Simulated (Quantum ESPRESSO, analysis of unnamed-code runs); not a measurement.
Entries from a set of simulations; values are calculated unless marked as measured.

Vibrations at Be_B in BN (F-43m) from displaced atoms (Quantum ESPRESSO). The cell holds 64 atoms: 31 B, 32 N and 1 Be. Its edges and angles: a = 7.247 Å, b = 7.247 Å, c = 7.247 Å, α = 90.0°, β = 90.0°, γ = 90.0°. It derives from BN. Nearest the centre at fractional (0.500, 0.500, 0.500): Be57 at 0.01 Å, N46 at 1.65 Å, N53 at 1.66 Å, N31 at 1.66 Å, N8 at 1.66 Å, B59 at 2.55 Å, B44 at 2.55 Å, B60 at 2.56 Å. The cell carries charge −1. The calculation used Quantum ESPRESSO plane-wave DFT, PBE, PseudoDojo 0.4.1 SR PBE standard potentials; relaxation of all atoms of a defect supercell at fixed charge in a uniform background (and 2 further levels or steps) in Quantum ESPRESSO 7.5 and analysis of the unnamed code runs 0.2.0, with cutoff 1197.3 eV, 137 bands, potential files B: B.upf, N: N.upf, Be: Be.upf, valence B: 3.0, N: 5.0, Be: 4.0 e, potential kinds B: nc, N: nc, Be: nc in one of its runs. The atoms displaced is 5, the highest modes are 964 (3 modes), 888 (5 modes), 864, 836 (3 modes) cm⁻¹ and the highest mode lies on are Be57, share 0.56. It took 31 runs, 8.9 min in all on 4 MPI ranks of Arm Neoverse V2, shared host (the runs of this entry). The highest mode lies at 964 cm⁻¹, with a share of 0.56 on Be57. In the relaxed cell the nearest neighbours of Be57 are N31 at 1.66 Å, N53 at 1.66 Å and N46 at 1.66 Å. The cell carries charge −1 in a uniform background. Limits: harmonic modes at zero temperature, one cell at the zone centre, and PBE's own bond lengths, which move frequencies by a few per cent; hydrogen in a bridge or a short hydrogen bond is strongly anharmonic, and modes on the outer displaced atoms depend on the cut.

[Hosts, paths, dates, database ids (printed as entryN), source tags and the programs' standing remarks are cut or masked in the printed files.]
